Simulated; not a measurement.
## BeCl2 (model cell, started as fluorite): phonon inputs changed

Which inputs matter for the phonons of BeCl2 (model cell, started as fluorite), and which break the run?

Calculated with an electronic-structure code; DFT PBEsol, scalar-relativistic, plane waves, PAW; PAW set soft_1.

Report form: the programs' logs are mostly left out.

The structure was built from a prototype and need not be the compound's stable phase.

**1. The starting structure**

It takes space group Fm-3m (No. 225, cubic). The conventional cell has a = 5.921 Å, b = 5.921 Å, c = 5.921 Å, α = 90.00°, β = 90.00°, γ = 90.00°. Nearest to Be lie 8 Cl at 2.56 Å. Nearest to Cl lie 4 Be at 2.56 Å. Farther neighbours and most contacts between anions are not listed.

**2. Zone-centre response**

The cell comes from relaxations at this level that are not shown. The zone centre comes first: it holds the modes that light can see, as far as symmetry allows. The response to a homogeneous field gives the Born charges and the dielectric tensor, and its change with displacement the Raman tensors.

input.yaml

```yaml
crystal:
  lattice:
    - [0.0, 2.960324773, 2.960324773]
    - [2.960324773, 0.0, 2.960324773]
    - [2.960324773, 2.960324773, 0.0]
  atoms:
    - { symbol: Be, position: [0.0, 0.0, 0.0] }
    - { symbol: Cl, position: [0.25, 0.25, 0.25] }
    - { symbol: Cl, position: [0.75, 0.75, 0.75] }
kpoints:
  mp_grid: { grid: [8, 8, 8] }
hamiltonian:
  xc: pbesol
  pseudopotentials: { kind: paw, paw: { folder: soft_1 }, xc_functional: pbe }
scf:
  occupations: { method: fixed }
output:
  eigenvalues: true
phonons:
  method: dfpt
  dielectric: true
  rigid_motions: translations
  raman: true
```

Command:

```bash
$ dft run input.yaml --threads 4 --pin off --max-ram 10240MiB --backend cpu --events-out ev --progress --plain --runs-dir out
```

The job ended after 25 s (4 threads of Intel Xeon Platinum 8488C (Sapphire Rapids), shared host; peak memory 0.83 GiB; 96 s of CPU time).

This step gave:

```
gap on the k-mesh                                       : 1.900 eV
volume per atom                                         : 17.30 Å³
sum-rule residual before enforcement                    : 2.49e-4 eV/Å²
miss of the charge sum rule                             : 5.25e-4 e
estimated error of the dielectric tensor                : 0.01089
estimated error of the Born charges                     : 0.009438 e
point group                                             : m-3m
highest optical mode at the zone centre (no LO-TO term) : 219.3 cm⁻¹
lowest optical zone-centre mode                         : -291.8 cm⁻¹
mean high-frequency dielectric constant                 : 4.598
largest Born charge (third of the trace)                : 2.915 e
top of the zone-centre spectrum with the field          : 366.1 cm⁻¹
```

Without the LO-TO term. Patterns of degenerate modes are one choice out of their space. The modes at Γ (shares of kinetic energy by element, %) (negative means imaginary):

```
mode  frequency (cm⁻¹)  symmetry  Be %  Cl %
   1            -291.8       T1u    89    11
   2            -291.8       T1u    89    11
   3            -291.8       T1u    89    11
   4               0.0  acoustic    11    89
   5               0.0  acoustic    11    89
   6               0.0  acoustic    11    89
   7             219.3       T2g     0   100
   8             219.3       T2g     0   100
   9             219.3       T2g     0   100
```

Displacements in mode 3 (-291.8 cm⁻¹), the largest set to 1:
```
Be1  1.00  0.00  0.00
Cl2 -0.13  0.00  0.00
Cl3 -0.13  0.00  0.00
```

Displacements in mode 9 (219.3 cm⁻¹), the largest set to 1:
```
Be1  0.00  0.00  0.00
Cl2 -1.00 -0.08 -0.51
Cl3  1.00  0.08  0.51
```

Before it was imposed, the acoustic sum rule was missed by 2.5e-4 eV/Å² and the charge sum rule by 5.3e-4 e. Small misses are needed for a sound result but don't prove that mesh and cutoff are converged. The lowest optical mode is imaginary, 291.8i cm⁻¹, so the energy falls along it.

**3. The dispersion**

Stability and thermal properties need the whole zone. Linear response on a 4×4×4 q mesh gives force constants as far as a supercell of that size would, and the tensors from the zone-centre run are typed in so that the long-range dipole term is interpolated apart.

input.yaml, the sections that differ from step 2:

```yaml
phonons:
  method: dfpt
  qmesh: [4, 4, 4]
  temperatures: { t_max: 1000, t_step: 50 }
  qpath:
    path:
      - [[0.0, 0.0, 0.0], [0.5, 0.0, 0.5], [0.625, 0.25, 0.625]]
      - [[0.375, 0.375, 0.75], [0.0, 0.0, 0.0], [0.5, 0.5, 0.5], [0.5, 0.25, 0.75], [0.5, 0.0, 0.5]]
    npoints: 10
  non_analytic_term:
    high_frequency_dielectric_tensor: [[4.5976, 0.0, 0.0], [0.0, 4.5976, 0.0], [0.0, 0.0, 4.5976]]
    born_effective_charges:
      - { species: Be, tensor: [[2.9149, 0.0, 0.0], [0.0, 2.9149, 0.0], [0.0, 0.0, 2.9149]] }
      - { species: Cl, tensor: [[-1.4575, 0.0, 0.0], [0.0, -1.4575, 0.0], [0.0, 0.0, -1.4575]] }
      - { species: Cl, tensor: [[-1.4575, 0.0, 0.0], [0.0, -1.4575, 0.0], [0.0, 0.0, -1.4575]] }
    source: "zone-centre run at this cell"
# crystal, kpoints, hamiltonian, scf, output: as in step 2
```

Elapsed: 41 s, on 4 threads; peak memory 1.1 GiB.

Numbers from this step:

```
sum-rule residual before enforcement                    : 8.25e-5 eV/Å²
lowest frequency on the path                            : -334.0 cm⁻¹
highest frequency on the path or at a solved wavevector : 383.4 cm⁻¹
lowest mode on the q mesh (acoustic modes at Γ apart)   : -333.8 cm⁻¹
```

Frequencies (cm⁻¹) solved at each irreducible wavevector; negative means imaginary. Frequencies by wavevector, by row:

```
q in reciprocal lattice units  star  mode 1  mode 2  mode 3  mode 4  mode 5  mode 6  mode 7  mode 8  mode 9
                        0 0 0     1  -291.8  -291.8  -291.8       0       0       0   219.3   219.3   219.3
                     0 0 0.25     8  -310.5  -310.5  -123.3   107.5   107.5   195.1   216.8   216.8   320.8
                     0 0 -0.5     4  -326.7  -326.7    -222   166.6   166.6   193.1     201     201     292
                  0 0.25 0.25     6  -323.6  -323.6  -131.1  -131.1   -54.1   227.8   263.3   263.3   381.9
                  0 0.25 -0.5    24  -330.1  -308.2  -209.7  -170.2  -118.3   236.6   264.2   273.7   301.5
                 0 0.25 -0.25    12  -316.7  -311.3  -182.5  -140.4   112.5   198.2   220.1   246.9   303.6
                  0 -0.5 -0.5     3  -333.8  -333.8  -271.5  -197.9  -197.9   286.2   286.2   311.6   383.4
              0.25 -0.5 -0.25     6  -328.6    -236  -228.9  -225.8  -225.8   237.2   237.2   295.5   305.5
```

Symmetry leaves 8 wavevectors to solve. The lowest mode among them, the acoustic zeros apart, lies at q = (0, -0.5, -0.5) and is imaginary, 333.8i cm⁻¹, so the energy falls along it.

**4. Test: a supercell key**

The change under test: a supercell key. Against the base run the input also has no typed dielectric and Born tensors, no q mesh and a cap on SCF iterations.

This step: DFT PBEsol, scalar-relativistic, plane waves, PAW.

input.yaml, the sections that differ from step 3:

```yaml
scf:
  occupations: { method: fixed }
  max_iter: 70
phonons:
  method: dfpt
  supercell: [2, 2, 2]
# crystal, kpoints, hamiltonian, output: as in step 3
```

The job ended after 0.03 s (4 threads; peak memory 0.052 GiB).

The program refused the input before any cycle.

The program's message: “Error: invalid value for `phonons.supercell`: set with method: dfpt — a finite-displacement knob: the key is read under method: fd alone, which displaces atoms in that supercell; dfpt displaces nothin …”

The fault put into the input: a supercell asked of linear response.

**5. Test: first element's mass doubled**

The change under test: first element's mass doubled. Force constants stay, and frequencies scale with the masses. Against the base run the input also has a 2×2×2 q mesh and no typed dielectric and Born tensors.

This step: DFT PBEsol, scalar-relativistic, plane waves, PAW; PAW set soft_1.

input.yaml, the sections that differ from step 4:

```yaml
scf:
  occupations: { method: fixed }
phonons:
  method: dfpt
  qmesh: [2, 2, 2]
  temperatures: { t_max: 1000, t_step: 50 }
  qpath:
    path:
      - [[0.0, 0.0, 0.0], [0.5, 0.0, 0.5], [0.625, 0.25, 0.625]]
      - [[0.375, 0.375, 0.75], [0.0, 0.0, 0.0], [0.5, 0.5, 0.5], [0.5, 0.25, 0.75], [0.5, 0.0, 0.5]]
    npoints: 10
  masses: [{ species: Be, mass: 18.024 }]
# crystal, kpoints, hamiltonian, output: as in step 4
```

Wall time 12 s (4 threads); peak memory 0.68 GiB.

This step gave:

```
sum-rule residual before enforcement                    : 6.80e-5 eV/Å²
miss of the charge sum rule                             : 3.11e-6 e
lowest frequency on the path                            : -271.5 cm⁻¹
highest frequency on the path or at a solved wavevector : 313 cm⁻¹
lowest optical zone-centre mode                         : -217.6 cm⁻¹
mean high-frequency dielectric constant                 : 4.597
top of the zone-centre spectrum with the field          : 273.2 cm⁻¹
lowest mode on the q mesh (acoustic modes at Γ apart)   : -271.5 cm⁻¹
```

Frequencies (cm⁻¹) solved at each irreducible wavevector; negative means imaginary. Frequencies by wavevector, by row:

```
q in reciprocal lattice units  star  mode 1  mode 2  mode 3  mode 4  mode 5  mode 6  mode 7  mode 8  mode 9
                        0 0 0     1  -217.6  -217.6  -217.6       0       0       0   219.3   219.3   219.3
                     0 0 -0.5     4  -238.6  -238.6  -177.8   166.6   166.6   193.1   194.6   194.6   257.9
                  0 -0.5 -0.5     3  -271.5  -239.5  -239.5  -197.9  -197.9   271.1   282.1   282.1   311.6
```

With first element's mass doubled the modes at Γ move by up to 74.1 cm⁻¹.

**6. Test: listed wavevectors**

The change under test: listed wavevectors. Wavevectors can be solved one by one, with no interpolation. Against the base run the input also has no typed dielectric and Born tensors.

input.yaml, the sections that differ from step 5:

```yaml
phonons:
  method: dfpt
  qpoints: [[0.5, 0, 0], [0.5, 0.5, 0], [0.25, 0, 0]]
# crystal, kpoints, hamiltonian, scf, output: as in step 5
```

The job ended after 15 s (4 threads; peak memory 0.84 GiB).

Numbers from this step:

```
sum-rule residual before enforcement : 8.25e-5 eV/Å²
lowest optical zone-centre mode      : -291.8 cm⁻¹
```

Frequencies (cm⁻¹) solved at each listed wavevector; negative means imaginary. Points related by symmetry give equal rows. Frequencies by wavevector, by row:

```
q in reciprocal lattice units  mode 1  mode 2  mode 3  mode 4  mode 5  mode 6  mode 7  mode 8  mode 9
                      0.5 0 0  -326.7  -326.7    -222   166.6   166.6   193.1     201     201     292
                    0.5 0.5 0  -333.8  -333.8  -271.5  -197.9  -197.9   286.2   286.2   311.6   383.4
                     0.25 0 0  -310.5  -310.5  -123.3   107.5   107.5   195.1   216.8   216.8   320.8
```

Without the LO-TO term. Patterns of degenerate modes are one choice out of their space. Modes at Γ, with each element's share of the kinetic energy (negative means imaginary):

(Unchanged from step 2.)

Solved one by one, the lowest modes are -326.7 cm⁻¹ at q = (0.5, 0, 0), -333.8 cm⁻¹ at q = (0.5, 0.5, 0) and -310.5 cm⁻¹ at q = (0.25, 0, 0).

**7. Outcome**

```
highest optical mode at the zone centre (no LO-TO term), base                         : 219 cm⁻¹
lowest optical zone-centre mode, base                                                 : -292 cm⁻¹
highest optical mode at the zone centre (no LO-TO term), first element's mass doubled : 219 cm⁻¹
lowest optical zone-centre mode, first element's mass doubled                         : -218 cm⁻¹
highest optical mode at the zone centre (no LO-TO term), listed wavevectors           : 219 cm⁻¹
lowest optical zone-centre mode, listed wavevectors                                   : -292 cm⁻¹
```

In words: With a supercell key the run was refused at the start: a supercell asked of linear response. With first element's mass doubled the modes at Γ move by up to 74.1 cm⁻¹. Solved one by one, the lowest modes are -326.7 cm⁻¹ at q = (0.5, 0, 0), -333.8 cm⁻¹ at q = (0.5, 0.5, 0) and -310.5 cm⁻¹ at q = (0.25, 0, 0). The base run itself has imaginary modes: it ran to its end, but the structure is not a minimum. The program warns that the interpolation holds no quadrupole term, so branches close to Γ can be off in this crystal. The PAW files were made for PBE and serve the other functionals too. The starting cell was built on a prototype and not taken from a measurement, so the phase need not exist. These are harmonic frequencies at zero temperature: anharmonic shifts, linewidths and thermal expansion are left out.

[Logs are printed without paths, hosts, clocks, repeated set-up lines and the standing remarks that a program may print on its own settings, such as how far it seeks lower states.]

[Hosts, paths, dates, database ids (printed as entryN), source tags and the programs' standing remarks are cut or masked in the printed files.]
